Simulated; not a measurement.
# Simulated STM of Pt(110)-(1x3)-Sb surface alloy

Wanted: filled- and empty-state images of Pt(110)-(1x3)-Sb surface alloy.

Main program and level: unnamed code; plane-wave DFT, PBE-D3(BJ), built-in PAW, in the first sound run; inputs show where later runs differ.

## Step 1: Starting point

The cell holds 15 atoms: 14 Pt and 1 Sb. Its edges and angles: a = 11.760 Å, b = 2.772 Å, c = 22.892 Å, α = 90.0°, β = 90.0°, γ = 90.0°. Vacuum lies along c.

## Step 2: Relaxing the slab

The structure is relaxed first, because levels and dipoles at a surface follow the positions of the outer atoms.

input.yaml

```yaml
crystal:
  lattice:
    - [11.76, 0.0, 0.0]
    - [0.0, 2.7718585823, 0.0]
    - [0.0, 0.0, 22.8917171645]
  atoms:
    - { symbol: Pt, position: [0.0, 0.0, 0.3713133418] }
    - { symbol: Pt, position: [0.33333333, 0.0, 0.3713133418] }
    - { symbol: Pt, position: [0.66666667, 0.0, 0.3713133418] }
    - { symbol: Pt, position: [0.16666667, 0.5, 0.4318561696] }
    - { symbol: Pt, position: [0.5, 0.5, 0.4318561696] }
    - { symbol: Pt, position: [0.83333333, 0.5, 0.4318561696] }
    - { symbol: Pt, position: [0.0, 0.0, 0.4923989975] }
    - { symbol: Pt, position: [0.33333333, 0.0, 0.4923989975] }
    - { symbol: Pt, position: [0.66666667, 0.0, 0.4923989975] }
    - { symbol: Pt, position: [0.16666667, 0.5, 0.5529418253] }
    - { symbol: Pt, position: [0.5, 0.5, 0.5529418253] }
    - { symbol: Pt, position: [0.83333333, 0.5, 0.5529418253] }
    - { symbol: Pt, position: [0.0, 0.0, 0.6134846531] }
    - { symbol: Pt, position: [0.33333333, 0.0, 0.6134846531] }
    - { symbol: Sb, position: [0.66666667, 0.0, 0.6286866582] }
kpoints:
  mp_grid: { grid: [3, 10, 1] }
hamiltonian:
  xc: pbe
  dispersion: d3bj
scf:
  occupations: { method: fermi_dirac, width: 0.1 }
  convergence: { dr2_threshold: 1.0e-08 }
efield:
  axis: 3
  dipole_correction: true
  ramp_position: 0.97
  ramp_width: 0.06
relax:
  f_tol: 0.015
  max_steps: 90
  constraints: [{ sites: [0, 1, 2, 3, 4, 5] }]
output:
  write_potential: true
  write_density: true
  volumetric_format: npy
```

Started as:

```sh
dft run input.yaml --threads 4 --pin off --max-ram 12288MiB --backend cpu --events-out ev --progress --plain --runs-dir out
```

Numbers of over 12 decimals in the logs are rounded to 6 here.

Output:

```text
Engine: dft, aarch64-unknown-linux-gnu
Pseudopotentials: kind: paw
Pseudopotential: Pt, paw, valence charge 18, recommended cutoff 420 eV (normal), Pt.paw
Pseudopotential: Sb, paw, valence charge 15, recommended cutoff 420 eV (normal), Sb.paw
Functional definition: PBE
  parameter kappa = 0.804
  parameter beta = 0.066725
  exchange = pbe_x(kappa = kappa, mu = beta*pi^2/3)
  correlation = pbe_c(beta = beta)
Crystal: 15 atoms, lattice volume = 746.203 Å³
Basis set: ecut = 420 eV, 14631 PW (Γ), exchange–correlation on 160×40×320 points (8 copies of the dense FFT grid, shifted against one another)
Bands: 161, of which v1, the nominal top of the filled ones, is band 134 counted from 1 (133 counted from 0)
Symmetry: 4 space group operations
Space group: Pmm2 (ITA 25), of the structure as read, at distance tolerance 9.1e-5 Å
k-points: 12 of 30
Non-local potential: Pt, projectors of the file, l = 0: 3, l = 1: 2, l = 2: 2, l = 3: 1
Non-local potential: Sb, projectors of the file, l = 0: 2, l = 1: 2, l = 2: 2, l = 3: 2
PAW form: soft (Blöchl's): semilocal exchange-correlation on the pseudo side does not see the compensation charge
PAW one-centre angular grid: Pt, 590 points (default); XC on 64 Gauss nodes
PAW one-centre angular grid: Sb, 590 points (default); XC on 64 Gauss nodes
Initial density: superposition of atomic densities (neutral atoms: chi_scale 0, normalization atom), corrected by the library's trained network
Initial wavefunctions: pseudopotential atomic-orbital guess
Functional: x = pbe(κ = 0.804, μ = 0.219515), c = pbe(β = 0.066725)
SCF iter   1: F=—  HF=-181808.147646 eV  |F-HF|=—  |Δ(HF+E_count)|=         —  Δρ=7.79e-3  dr2=3.01e0  ethr=1.77e-3  p=0.094 e·Å  D=2.28e-2 V/Å  ΔV_dip=-0.52 eV  dr2_dipole=2.95e-1  V_vac-E_F(+/−)=4.45/4.97 eV  ⟨swp⟩=7.7  Hψ=8132  notcnv=0  defer=92
efield: sawtooth ramp at fractional position 0.9700 (set: `efield.ramp_position`, or a place that a band, a saddle search or an elastic batch's reference lends), width 0.0600; the density the first Hamiltonian is built on has a dipole p = 0.094 e·Å; the dipole correction subtracts the counter field D = 2.28e-2 V/Å, which shifts the + side's vacuum level by -0.52 eV against the − side's; the planar-averaged density in the ramp window peaks in size at 4.0e-6 e/Å³
preconditioner: auto → LDOS  [metal: Δε(μ)=0.002 eV  Ē_g=6.873 eV  σ=0.100 eV  W_gap=0.01  n_scr=126 (ndim 8)  ℏωp=16.4 eV  f_vac=0.615  D(μ)=25.38/eV (n_scr^D=172)  β→1.0]
SCF iter   2: F=—  HF=-181808.083517 eV  |F-HF|=—  |Δ(HF+E_count)|=   6.41e-2  Δρ=5.09e-3  dr2=2.92e-1  ethr=1.13e-3  p=0.104 e·Å  D=2.51e-2 V/Å  ΔV_dip=-0.58 eV  dr2_dipole=9.92e-3  V_vac-E_F(+/−)=4.71/5.28 eV  ⟨swp⟩=2.1  Hψ=2368  notcnv=0  defer=125
SCF iter   3: F=—  HF=-181808.059798 eV  |F-HF|=—  |Δ(HF+E_count)|=   2.37e-2  Δρ=1.79e-3  dr2=1.40e-1  ethr=1.10e-4  p=0.106 e·Å  D=2.58e-2 V/Å  ΔV_dip=-0.59 eV  dr2_dipole=6.20e-3  V_vac-E_F(+/−)=4.64/5.24 eV  ⟨swp⟩=2.0  Hψ=2831  notcnv=0  defer=125
SCF iter   4: F=—  HF=-181808.051807 eV  |F-HF|=—  |Δ(HF+E_count)|=   7.99e-3  Δρ=8.31e-4  dr2=1.21e-2  ethr=5.23e-5  p=0.111 e·Å  D=2.69e-2 V/Å  ΔV_dip=-0.62 eV  dr2_dipole=5.73e-5  V_vac-E_F(+/−)=4.69/5.31 eV  ⟨swp⟩=1.9  Hψ=2107  notcnv=0  defer=125
SCF iter   5: F=—  HF=-181808.052080 eV  |F-HF|=—  |Δ(HF+E_count)|=   2.73e-4  Δρ=3.96e-4  dr2=2.94e-3  ethr=4.55e-6  p=0.113 e·Å  D=2.73e-2 V/Å  ΔV_dip=-0.62 eV  dr2_dipole=8.55e-5  V_vac-E_F(+/−)=4.69/5.32 eV  ⟨swp⟩=2.2  Hψ=2707  notcnv=0  defer=125
SCF iter   6: F=—  HF=-181808.052037 eV  |F-HF|=—  |Δ(HF+E_count)|=   4.28e-5  Δρ=1.76e-4  dr2=7.52e-4  ethr=1.10e-6  p=0.113 e·Å  D=2.75e-2 V/Å  ΔV_dip=-0.63 eV  dr2_dipole=9.01e-6  V_vac-E_F(+/−)=4.69/5.32 eV  ⟨swp⟩=2.0  Hψ=2568  notcnv=0  defer=125
SCF iter   7: F=—  HF=-181808.051993 eV  |F-HF|=—  |Δ(HF+E_count)|=   4.46e-5  Δρ=7.80e-5  dr2=9.86e-5  ethr=2.81e-7  p=0.114 e·Å  D=2.75e-2 V/Å  ΔV_dip=-0.63 eV  dr2_dipole=5.78e-8  V_vac-E_F(+/−)=4.69/5.32 eV  ⟨swp⟩=2.0  Hψ=2558  notcnv=0  defer=125
SCF iter   8: F=—  HF=-181808.052021 eV  |F-HF|=—  |Δ(HF+E_count)|=   2.88e-5  Δρ=3.38e-5  dr2=2.44e-5  ethr=3.69e-8  p=0.113 e·Å  D=2.75e-2 V/Å  ΔV_dip=-0.63 eV  dr2_dipole=7.22e-9  V_vac-E_F(+/−)=4.70/5.33 eV  ⟨swp⟩=2.2  Hψ=2706  notcnv=0  defer=125
SCF iter   9: F=—  HF=-181808.052023 eV  |F-HF|=—  |Δ(HF+E_count)|=   1.54e-6  Δρ=1.58e-5  dr2=5.09e-6  ethr=9.13e-9  p=0.113 e·Å  D=2.75e-2 V/Å  ΔV_dip=-0.63 eV  dr2_dipole=9.51e-8  V_vac-E_F(+/−)=4.70/5.32 eV  ⟨swp⟩=2.0  Hψ=2669  notcnv=0  defer=125
SCF iter  10: F=—  HF=-181808.051516 eV  |F-HF|=—  |Δ(HF+E_count)|=   5.06e-4  Δρ=6.89e-6  dr2=7.38e-7  ethr=1.91e-9  p=0.113 e·Å  D=2.75e-2 V/Å  ΔV_dip=-0.63 eV  dr2_dipole=5.49e-9  V_vac-E_F(+/−)=4.70/5.32 eV  ⟨swp⟩=2.0  Hψ=2534  notcnv=0  defer=122
SCF iter  11: F=—  HF=-181808.051517 eV  |F-HF|=—  |Δ(HF+E_count)|=   7.02e-7  Δρ=2.70e-6  dr2=1.06e-7  ethr=2.76e-10  p=0.113 e·Å  D=2.75e-2 V/Å  ΔV_dip=-0.63 eV  dr2_dipole=5.19e-10  V_vac-E_F(+/−)=4.70/5.32 eV  ⟨swp⟩=2.2  Hψ=2598  notcnv=0  defer=122
SCF iter  12: F=—  HF=-181808.051517 eV  |F-HF|=—  |Δ(HF+E_count)|=   3.20e-7  Δρ=7.11e-7  dr2=1.13e-8  ethr=3.96e-11  p=0.113 e·Å  D=2.75e-2 V/Å  ΔV_dip=-0.63 eV  dr2_dipole=1.12e-9  V_vac-E_F(+/−)=4.70/5.32 eV  ⟨swp⟩=2.0  Hψ=2487  notcnv=0  defer=122
SCF iter  13: F=-181808.051517 eV  HF=-181808.051517 eV  |F-HF|=4.89e-9  |Δ(HF+E_count)|=   3.27e-8  Δρ=3.44e-7  dr2=2.79e-9  ethr=3.75e-12  p=0.113 e·Å  D=2.75e-2 V/Å  ΔV_dip=-0.63 eV  dr2_dipole=4.13e-10  V_vac-E_F(+/−)=4.70/5.32 eV  ⟨swp⟩=9.0  Hψ=11715  notcnv=0
SCF 1 converged in 13 iterations: F = -181808.051517 eV  dr2 = 2.79e-9
  greatest PAW one-centre occupation: 1.000 electrons in one spin orbital (limit 2), on the Pt atom at site 7 (counted from 0), in its partial waves of l = 0
relax step   1: F+E_penalty+E_count = -181808.05151748 eV  Δ(F+E_penalty+E_count) = +0.000e0 eV  max|allowed force component| = 1.549e0 eV/Å  Δτ_max = 0.0000 Å  (13 SCF iters, accepted)
Initial density: handed on by an earlier stage of this run
Initial wavefunctions: those handed on with the density
iter 1 solved again at ethr=5.96e-4 eV; its pass at ethr=3.10e-3 eV (dr2=1.59e0 eV) is discarded
SCF iter   1: F=—  HF=-181808.660011 eV  |F-HF|=—  |Δ(HF+E_count)|=         —  Δρ=9.69e-3  dr2=1.59e0  ethr=5.96e-4  p=0.113 e·Å  D=2.75e-2 V/Å  ΔV_dip=-0.63 eV  dr2_dipole=2.00e-1  V_vac-E_F(+/−)=4.69/5.32 eV  ⟨swp⟩=1.7  Hψ=7001  notcnv=0  defer=124
[...]
SCF 3 converged in 11 iterations: F = -181808.603814 eV  dr2 = 1.84e-9
relax step   3: F+E_penalty+E_count = -181808.60381389 eV  Δ(F+E_penalty+E_count) = -2.170e-2 eV  max|allowed force component| = 1.207e-1 eV/Å  Δτ_max = 0.0781 Å  (11 SCF iters, accepted)
[...]
relax step   4: F+E_penalty+E_count = -181808.60886309 eV  Δ(F+E_penalty+E_count) = -5.049e-3 eV  max|allowed force component| = 6.785e-2 eV/Å  Δτ_max = 0.0264 Å  (10 SCF iters, accepted)
[...]
relax step   5: F+E_penalty+E_count = -181808.61071993 eV  Δ(F+E_penalty+E_count) = -1.857e-3 eV  max|allowed force component| = 2.746e-2 eV/Å  Δτ_max = 0.0442 Å  (11 SCF iters, accepted)
SCF iter   1: F=—  HF=-181808.611476 eV  |F-HF|=—  |Δ(HF+E_count)|=         —  Δρ=2.86e-4  dr2=7.70e-4  ethr=2.77e-6  p=0.102 e·Å  D=2.48e-2 V/Å  ΔV_dip=-0.57 eV  dr2_dipole=4.63e-5  V_vac-E_F(+/−)=4.69/5.26 eV  ⟨swp⟩=2.3  Hψ=3431  notcnv=0  defer=139
efield: sawtooth ramp at fractional position 0.9700 (set: `efield.ramp_position`, or a place that a band, a saddle search or an elastic batch's reference lends), width 0.0600; the density the first Hamiltonian is built on has a dipole p = 0.102 e·Å; the dipole correction subtracts the counter field D = 2.48e-2 V/Å, which shifts the + side's vacuum level by -0.57 eV against the − side's; the planar-averaged density in the ramp window peaks in size at 1.1e-6 e/Å³
preconditioner: auto → LDOS  [metal: Δε(μ)=0.011 eV  Ē_g=7.023 eV  σ=0.100 eV  W_gap=0.03  n_scr=126 (ndim 8)  ℏωp=16.4 eV  f_vac=0.618  D(μ)=25.04/eV (n_scr^D=162)  β→1.0]
SCF iter   2: F=—  HF=-181808.611426 eV  |F-HF|=—  |Δ(HF+E_count)|=   4.99e-5  Δρ=9.94e-5  dr2=1.19e-4  ethr=2.88e-7  p=0.102 e·Å  D=2.48e-2 V/Å  ΔV_dip=-0.57 eV  dr2_dipole=5.70e-7  V_vac-E_F(+/−)=4.69/5.26 eV  ⟨swp⟩=2.0  Hψ=3364  notcnv=0  defer=139
SCF iter   3: F=—  HF=-181808.611401 eV  |F-HF|=—  |Δ(HF+E_count)|=   2.52e-5  Δρ=4.88e-5  dr2=6.18e-5  ethr=4.45e-8  p=0.102 e·Å  D=2.48e-2 V/Å  ΔV_dip=-0.57 eV  dr2_dipole=2.64e-6  V_vac-E_F(+/−)=4.69/5.26 eV  ⟨swp⟩=2.2  Hψ=3214  notcnv=0  defer=139
SCF iter   4: F=—  HF=-181808.611406 eV  |F-HF|=—  |Δ(HF+E_count)|=   4.84e-6  Δρ=2.31e-5  dr2=9.98e-6  ethr=2.31e-8  p=0.102 e·Å  D=2.48e-2 V/Å  ΔV_dip=-0.57 eV  dr2_dipole=9.13e-7  V_vac-E_F(+/−)=4.69/5.26 eV  ⟨swp⟩=2.0  Hψ=2643  notcnv=0  defer=139
SCF iter   5: F=—  HF=-181808.610869 eV  |F-HF|=—  |Δ(HF+E_count)|=   5.37e-4  Δρ=7.19e-6  dr2=1.39e-6  ethr=3.74e-9  p=0.102 e·Å  D=2.48e-2 V/Å  ΔV_dip=-0.57 eV  dr2_dipole=7.76e-8  V_vac-E_F(+/−)=4.69/5.26 eV  ⟨swp⟩=2.1  Hψ=2670  notcnv=0  defer=139
SCF iter   6: F=—  HF=-181808.610870 eV  |F-HF|=—  |Δ(HF+E_count)|=   3.29e-7  Δρ=2.34e-6  dr2=1.39e-7  ethr=5.19e-10  p=0.102 e·Å  D=2.48e-2 V/Å  ΔV_dip=-0.57 eV  dr2_dipole=4.71e-9  V_vac-E_F(+/−)=4.69/5.26 eV  ⟨swp⟩=2.0  Hψ=2830  notcnv=0  defer=139
SCF iter   7: F=—  HF=-181808.610870 eV  |F-HF|=—  |Δ(HF+E_count)|=   1.42e-7  Δρ=1.16e-6  dr2=2.85e-8  ethr=5.22e-11  p=0.102 e·Å  D=2.48e-2 V/Å  ΔV_dip=-0.57 eV  dr2_dipole=2.38e-11  V_vac-E_F(+/−)=4.69/5.26 eV  ⟨swp⟩=2.1  Hψ=2665  notcnv=0  defer=139
SCF iter   8: F=-181808.610870 eV  HF=-181808.610870 eV  |F-HF|=1.11e-8  |Δ(HF+E_count)|=   3.95e-8  Δρ=5.03e-7  dr2=6.60e-9  ethr=3.75e-12  p=0.102 e·Å  D=2.48e-2 V/Å  ΔV_dip=-0.57 eV  dr2_dipole=1.71e-11  V_vac-E_F(+/−)=4.69/5.26 eV  ⟨swp⟩=9.0  Hψ=12140  notcnv=0
SCF 6 converged in 8 iterations: F = -181808.610870 eV  dr2 = 6.60e-9
relax step   6: F+E_penalty+E_count = -181808.61086982 eV  Δ(F+E_penalty+E_count) = -1.499e-4 eV  max|allowed force component| = 8.777e-3 eV/Å  Δτ_max = 0.0063 Å  (8 SCF iters, accepted)
NSCF: frozen V_eff on 12 k-points
the band table was solved once a step of the walk had ended and its energy, with any forces and stress, was formed, with the checks that follow a solve (9543 applications of the Hamiltonian). They found nothing against the state; the energy, forces and stress were not computed again (output.eigenvalues in the input reference)
SCF converged after 8 iterations
Free energy (F): -181808.610870 eV
Harris-Foulkes:  -181808.610870 eV  (|F-HF|=1.11e-8)
Internal energy: -181807.814416 eV  (E = F + TS)
E sigma→0 (E₀):  -181808.212643 eV
Entropy (-TS):   -0.796454 eV (-53.097 meV/atom)
Fermi energy:    3.595853 eV
Dipole field:    D = 0.024770 V/Å  (p = 0.102146 e·Å, saw-weighted, corrected)
Work function:   Φ+ = 4.6885 eV   Φ− = 5.2556 eV
Levels:          The Fermi level and band energies are counted from a zero that moves with the ramp; work functions are not
--- Per-component energies (eV) ---
  E_band       = -6952.283371
  E_kinetic    = 9127.821708
  E_local      = -388426.291900  (includes V_loc(G=0)·N_el)
  E_nonlocal   = 3167.724275
  E_hartree    = 189019.499727
  E_xc         = -3794.021356
  E_vxc        = -4322.589156  (∫ρ·V_xc dr)
  E_paw        = -136934.824284  (= ΣΔE_a)
  E_vpaw       = -4539.077209  (= ΣTr[D̂ρ^β])
  E_aug_tail   = 0.002762  (compensation charges beyond the density's cutoff)
  E_efield     = 0.001265  (sawtooth field / dipole correction)
  E_vefield    = 1.108526  (∫n·V_field dr)
  E_ewald      = 146039.995779
  E_disp       = -7.722392  (pairwise vdW)
  E_smearing   = -0.796454  (= −TS)
  E_closure    = -0.000000  (closes the sum)
  Σ components = -181808.610870   (vs F -181808.610870, Δ=0.00e0)
--- Forces (eV/Å), atoms counted from 1 ---
  atom   1  Pt     0.04643376     0.00000000     0.82868465
  atom   2  Pt    -0.04643376     0.00000000     0.82868465
  atom   3  Pt     0.00000000     0.00000000     0.55986494
  atom   4  Pt     0.00000000     0.00000000    -0.97895133
  atom   5  Pt     0.33576613     0.00000000    -0.61708575
  atom   6  Pt    -0.33576613     0.00000000    -0.61708575
  atom   7  Pt     0.00877680     0.00000000    -0.00410437
  atom   8  Pt    -0.00877680     0.00000000    -0.00410437
  atom   9  Pt     0.00000000     0.00000000     0.00631730
  atom  10  Pt     0.00000000     0.00000000    -0.00705984
  atom  11  Pt     0.00346501     0.00000000     0.00059119
  atom  12  Pt    -0.00346501     0.00000000     0.00059119
  atom  13  Pt     0.00240123     0.00000000     0.00209090
  atom  14  Pt    -0.00240123     0.00000000     0.00209090
  atom  15  Sb     0.00000000     0.00000000    -0.00052492
  max |Σ_I F_I| component: 6.10e-7 eV/Å
--- Band table (eV; the first three rows and the last of 12) ---
  k-point 0: bands = [... 130 lower, 3.2890, 3.3647, 3.4054, 3.5167, 3.5175, 3.5641, 3.5774, 3.6153, ... 23 higher]
  k-point 1: bands = [... 130 lower, 3.0755, 3.3062, 3.3396, 3.4059, 3.4578, 3.4853, 3.5565, 3.6200, ... 23 higher]
  k-point 2: bands = [... 130 lower, 2.9989, 3.0829, 3.2869, 3.3104, 3.5139, 3.5815, 3.7933, 3.9818, ... 23 higher]
  k-point 11: bands = [... 130 lower, 3.8101, 3.8996, 3.9045, 4.5047, 4.9790, 5.0856, 5.5704, 5.6632, ... 23 higher]
--- Relaxed structure (6 steps of the walk, 6 accepted, 0 SCFs on fresh bases) ---
  F+E_penalty+E_count = -181808.61086982 eV   max|allowed force component| = 8.777e-3 eV/Å
  atoms:
    - { symbol: Pt, position: [1.6666666713405221e-9, 0.0, 0.371313] }
    - { symbol: Pt, position: [0.333333, 0.0, 0.371313] }
    - { symbol: Pt, position: [0.666667, 0.0, 0.371313] }
    - { symbol: Pt, position: [0.166667, 0.5, 0.431856] }
    - { symbol: Pt, position: [0.500000, 0.5, 0.431856] }
    - { symbol: Pt, position: [0.833333, 0.5, 0.431856] }
    - { symbol: Pt, position: [-0.0017357, 0.0, 0.491951] }
    - { symbol: Pt, position: [0.335069, 0.0, 0.491951] }
    - { symbol: Pt, position: [0.666667, 0.0, 0.494166] }
    - { symbol: Pt, position: [0.166667, 0.5, 0.557554] }
    - { symbol: Pt, position: [0.509716, 0.5, 0.561705] }
    - { symbol: Pt, position: [0.823617, 0.5, 0.561705] }
    - { symbol: Pt, position: [-0.00247964, 0.0, 0.608884] }
    - { symbol: Pt, position: [0.335813, 0.0, 0.608884] }
    - { symbol: Sb, position: [0.666667, 0.0, 0.626395] }
```

It took 4 min on 4 threads of Arm Neoverse V2, shared host; peak memory 2.8 GiB.

The steps of the relaxation:

| step | energy less that of the first step (eV) | largest force component (eV/Å) |
| --- | --- | --- |
| 1 | 0.0000 | 1.5486 |
| 2 | -0.5306 | 0.4290 |
| 3 | -0.5523 | 0.1207 |
| 4 | -0.5573 | 0.0679 |
| 5 | -0.5592 | 0.0275 |
| 6 | -0.5594 | 0.0088 |

The run keeps the 4 symmetry operations that it works with, so distortions that break them were not tested.

The atoms that moved most (Å):

| atom | dx | dy | dz | length |
| --- | --- | --- | --- | --- |
| Pt11 | 0.114 | 0.000 | 0.201 | 0.231 |
| Pt12 | -0.114 | 0.000 | 0.201 | 0.231 |
| Pt14 | 0.029 | 0.000 | -0.105 | 0.109 |
| Pt13 | -0.029 | 0.000 | -0.105 | 0.109 |
| Pt10 | 0.000 | 0.000 | 0.106 | 0.106 |
| Sb15 | 0.000 | 0.000 | -0.052 | 0.052 |
| Pt9 | 0.000 | 0.000 | 0.040 | 0.040 |
| Pt8 | 0.020 | 0.000 | -0.010 | 0.023 |

Numbers from this step:

| Quantity | Value |
| --- | --- |
| energy at zero smearing | -181808.2126 eV |
| work function, upper face | 4.689 eV |
| work function, lower face | 5.256 eV |
| dipole along the normal | 0.1021 e·Å |
| step between the vacuum levels | -0.5670 eV |

The relaxation took 6 steps and lowered the energy by 0.56 eV; the largest force on the free atoms ends at 0.0088 eV/Å.

The work function of the upper face is 4.69 eV.

(Part 1 of 4 ends here.)

[Logs are printed without paths, hosts, clocks, repeated set-up lines and the standing remarks that a program may print on its own settings, such as how far it seeks lower states.]

[Hosts, paths, dates, database ids (printed as entryN), source tags and the programs' standing remarks are cut or masked in the printed files.]
